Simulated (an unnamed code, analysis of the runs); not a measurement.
# Scatterers in a linear Bi chain, part 3 of 3

Which defect blocks the current most, and in which spin?

unnamed code; DFT PBE, plane waves, PAW; relaxation of a chain's period (the session's first sound run).

So far, transmission at the energy nearest the Fermi level, one spin: step 4 (transmission, 12 atoms, defect one atom moved sideways, not …) 2.97; step 7 (16 atoms, defect CCCC set into the chain) 1.99.

### 10. The open system, 12 atoms, defect one Bi replaced by Si

This step: DFT PBE, plane waves, PAW; transmission of a junction in a chain (unnamed code).

input.yaml

```yaml
crystal:
  lattice:
    - [7.5, 0.0, 0.0]
    - [0.0, 7.5, 0.0]
    - [0.0, 0.0, 33.5948875108]
  atoms:
    - { symbol: Bi, position: [0.5, 0.5, 0.0] }
    - { symbol: Bi, position: [0.5, 0.5, 0.08498537] }
    - { symbol: Bi, position: [0.5, 0.5, 0.169970741] }
    - { symbol: Bi, position: [0.5, 0.5, 0.254956111] }
    - { symbol: Bi, position: [0.5, 0.5, 0.3388955524] }
    - { symbol: Bi, position: [0.5, 0.5, 0.4252160605] }
    - { symbol: Si, position: [0.5, 0.5, 0.5] }
    - { symbol: Bi, position: [0.5, 0.5, 0.5747839395] }
    - { symbol: Bi, position: [0.5, 0.5, 0.6611044476] }
    - { symbol: Bi, position: [0.5, 0.5, 0.745043889] }
    - { symbol: Bi, position: [0.5, 0.5, 0.830029259] }
    - { symbol: Bi, position: [0.5, 0.5, 0.91501463] }
kpoints:
  mp_grid: { grid: [1, 1, 4] }
scf:
  occupations: { method: fermi_dirac, width: 0.05 }
hamiltonian:
  xc: pbe
output:
  transmission:
    e_range: [-2, 2]
    de: 0.035
    kmesh: [1, 1]
    reduced_basis: true
    leads: [[11, 0]]
  dos: { projected: true, e_range: [-4, 3] }
  write_potential: true
  write_density: true
  volumetric_format: npy
```

On the command line:

```
$ dft run input.yaml --threads 4 --pin off --max-ram 8192MiB --backend cpu --events-out ev --progress --plain --runs-dir out
```

The job ended after 43 s (4 threads of Arm Neoverse V1, shared host; peak memory 3.1 GiB).

This step gave:

- energy at zero smearing: -136982.9063 eV
- transmission at the energy nearest the Fermi level, one spin: 2.755
- step of the lead's Hamiltonian: 33.9 meV
- conductance of the junction: 2.752 G₀

Table of transmission, one spin by energy, zero at the Fermi level:

```csv
energy (eV),"transmission, one spin"
-2.000,0.937
-1.895,0.933
-1.790,0.930
-1.685,0.926
-1.615,0.924
-1.545,2.56
-1.510,1.93
-1.405,2.23
-1.300,2.59
-1.195,2.75
-1.090,2.84
-0.985,2.89
-0.915,2.90
-0.810,2.89
-0.705,2.88
-0.600,2.88
-0.495,2.89
-0.390,2.88
-0.285,2.86
-0.215,2.84
-0.110,2.80
-0.005,2.76
0.100,2.70
0.205,2.64
0.310,2.57
0.415,2.49
0.485,2.44
0.590,2.36
0.695,2.30
0.800,2.25
0.905,2.21
1.010,2.19
1.115,2.17
1.185,2.16
1.290,2.12
1.395,2.04
1.500,1.92
1.605,1.72
1.710,1.46
1.815,1.13
1.885,0.939
```

The open channels of the lead, one spin by energy, zero at the Fermi level:

```csv
energy (eV),"open channels of the lead, one spin"
-2.000,1
-1.790,1
-1.615,1
-1.405,3
-1.195,3
-0.985,3
-0.810,3
-0.600,3
-0.390,3
-0.215,3
-0.005,3
0.205,3
0.415,3
0.590,3
0.800,3
1.010,3
1.185,3
1.395,3
1.605,3
1.815,3
```

Projected DOS an atom over height of the atomic layer and energy from the Fermi level. Layers: Bi Bi Bi Bi Bi Bi Si Bi Bi Bi Bi Bi (hydrogen named only where alone); broadened by a Gaussian of 0.15 eV, since few k-points sample the long cell.

Values in states/eV, 22 rows by 12 columns, each cell a mean:
```
0.74 0.96 1.55 1.58 1.02 0.48 0.61 0.48 1.02 1.58 1.55 0.96
0.82 0.66 0.84 1.13 0.95 0.45 0.46 0.45 0.95 1.13 0.84 0.66
1.41 0.74 0.48 1.10 1.16 0.53 0.58 0.53 1.16 1.10 0.48 0.74
0.73 0.93 0.68 0.71 1.04 0.66 0.51 0.66 1.04 0.71 0.68 0.93
0.43 1.12 0.91 0.52 1.12 0.78 0.54 0.78 1.12 0.52 0.91 1.12
0.96 0.89 1.07 0.76 1.03 1.01 0.65 1.01 1.03 0.76 1.07 0.89
1.13 0.81 1.11 0.85 0.96 1.15 0.65 1.15 0.96 0.85 1.11 0.81
0.94 0.96 0.97 0.92 0.90 1.17 0.66 1.17 0.90 0.92 0.97 0.96
1.08 1.12 1.06 1.13 1.01 1.24 0.98 1.24 1.01 1.13 1.06 1.12
1.14 1.29 1.20 1.20 1.13 1.35 1.31 1.35 1.13 1.20 1.20 1.29
1.71 1.71 1.54 1.55 1.72 1.87 1.74 1.87 1.72 1.55 1.54 1.71
2.31 2.20 2.11 2.46 2.51 1.94 1.58 1.94 2.51 2.46 2.11 2.20
1.51 1.51 1.55 1.67 1.44 0.89 0.71 0.89 1.44 1.67 1.55 1.51
0.25 0.31 0.36 0.30 0.21 0.21 0.23 0.21 0.21 0.30 0.36 0.31
0.13 0.18 0.25 0.20 0.14 0.16 0.21 0.16 0.14 0.20 0.25 0.18
0.11 0.17 0.24 0.24 0.17 0.12 0.17 0.12 0.17 0.24 0.24 0.17
0.13 0.15 0.19 0.18 0.15 0.11 0.15 0.11 0.15 0.18 0.19 0.15
0.25 0.22 0.16 0.13 0.16 0.21 0.23 0.21 0.16 0.13 0.16 0.22
0.29 0.27 0.22 0.19 0.21 0.22 0.24 0.22 0.21 0.19 0.22 0.27
0.32 0.31 0.30 0.27 0.27 0.24 0.25 0.24 0.27 0.27 0.30 0.31
0.40 0.40 0.40 0.38 0.38 0.33 0.32 0.33 0.38 0.38 0.40 0.40
0.26 0.26 0.25 0.24 0.24 0.21 0.19 0.21 0.24 0.24 0.25 0.26
```
Columns: height of the atomic layer (Å) from 0 to 30.7 (not evenly spaced); rows upwards: energy from the Fermi level (eV) from -3.98 to 1.47.

The conductance is 2.75 G₀, with 3 channels a spin open in the lead. The lead's Hamiltonian steps by 33.9 meV, which the program calls too much for a lead.

### 11. Landauer integrals, 12 atoms (run 2)

This step: Landauer integrals over the computed T(E), interpolated linearly between its energies (analysis of the runs above).

Numbers from this step:

```yaml
conductance_at_300_k_interpolated_from_t_e: 2.752 G₀
thermopower_at_300_k: 1.266 μV/K
lorenz_number_over_l0: 0.9986
```

T(E) held rigid; rough near sharp steps of T(E). The conductance at 300 K by shift of the leads' level:

```csv
shift of the leads' level (eV),conductance at 300 K (G₀)
-1.65,0.977
-1.55,1.75
-1.40,2.25
-1.30,2.57
-1.20,2.74
-1.10,2.83
-0.95,2.89
-0.85,2.89
-0.75,2.88
-0.65,2.88
-0.50,2.88
-0.40,2.88
-0.30,2.87
-0.15,2.82
-0.05,2.78
0.05,2.73
0.15,2.67
0.30,2.58
0.40,2.50
0.50,2.43
0.65,2.33
0.75,2.27
0.85,2.23
0.95,2.20
1.10,2.17
1.20,2.15
1.30,2.11
1.40,2.03
1.55,1.82
1.65,1.61
```

T(E) held rigid; rough near sharp steps of T(E). Thermopower at 300 K against shift of the leads' level:

shift of the leads' level (eV), thermopower at 300 K (μV/K) and a bar from the least value:
```
     -1.6      -46.8 
     -1.4      -11.5 ###################
     -1.2       -3.2 #######################
     -1.0       -0.9 #########################
     -0.8        0.3 #########################
     -0.6       -0.1 #########################
     -0.4        0.2 #########################
     -0.2        0.9 ##########################
      0.0        1.3 ##########################
      0.2        1.7 ##########################
      0.4        2.2 ##########################
      0.6        2.1 ##########################
      0.8        1.3 ##########################
      1.0        0.7 #########################
      1.2        1.1 ##########################
      1.4        3.5 ###########################
      1.6        9.2 ##############################
```

The two levels move by half the bias each and T(E) is held rigid. Table of current from the zero-bias T(E) by bias:

```csv
bias (V),current from the zero-bias T(E) (μA)
0.000,0
0.100,21.3
0.200,42.6
0.300,63.9
0.400,85.2
0.500,106
0.600,127
0.700,149
0.800,169
0.900,190
1.000,211
1.100,231
1.200,252
1.300,272
1.400,292
1.500,312
1.600,332
1.700,352
1.800,372
1.900,392
2.000,411
```

The thermopower is 1.27 μV/K. The Lorenz ratio is 1.00, where the Wiedemann-Franz law gives 1. Moving the level by up to 0.1 eV either way gives 1.1 to 1.5 μV/K.

### 12. Summary of results

```json
{
  "conductance of the perfect wire": "3.00 G₀",
  "conductance, one atom moved sideways, not relaxed": "2.97 G₀",
  "thermopower, one atom moved sideways, not relaxed": "0.0472 μV/K",
  "conductance, CCCC set into the chain": "1.99 G₀",
  "thermopower, CCCC set into the chain": "0.0475 μV/K",
  "conductance, one Bi replaced by Si": "2.75 G₀",
  "thermopower, one Bi replaced by Si": "1.27 μV/K"
}
```

In words: The lowest conductance comes with CCCC set into the chain (1.99 G₀) and the highest with one atom moved sideways, not relaxed (2.97 G₀). With one atom moved sideways, not relaxed, 99 % of the conductance of that run's own lead (3.00 G₀) is left, so it scatters little at the Fermi level. With CCCC set into the chain, 66 % of the conductance of that run's own lead (3.00 G₀) is left. With one Bi replaced by Si, 92 % of the conductance of that run's own lead (3.00 G₀) is left, so it scatters little at the Fermi level. Transport is coherent and elastic here: the atoms are frozen, so scattering by vibrations plays no part. The free region is short: held atoms still bear up to 0.5 eV/Å after a relaxation, and in that cell it isn't centred on the defect. Spin-orbit coupling is left out, which matters for the bands of heavy atoms. In 2 runs the program finds the step of the lead's Hamiltonian too large, so longer leads may change the transmission. A cell with an odd number of electrons ran without spin; a level of the scatterer near the Fermi level could split if spin were allowed. The lead's cell of one atom keeps the chain straight and evenly spaced; a zigzag or dimerised form may lie lower.

[Logs are printed without paths, hosts, clocks, repeated set-up lines and the standing remarks that a program may print on its own settings, such as how far it seeks lower states.]

[Hosts, paths, dates, database ids (printed as entryN), source tags and the programs' standing remarks are cut or masked in the printed files.]
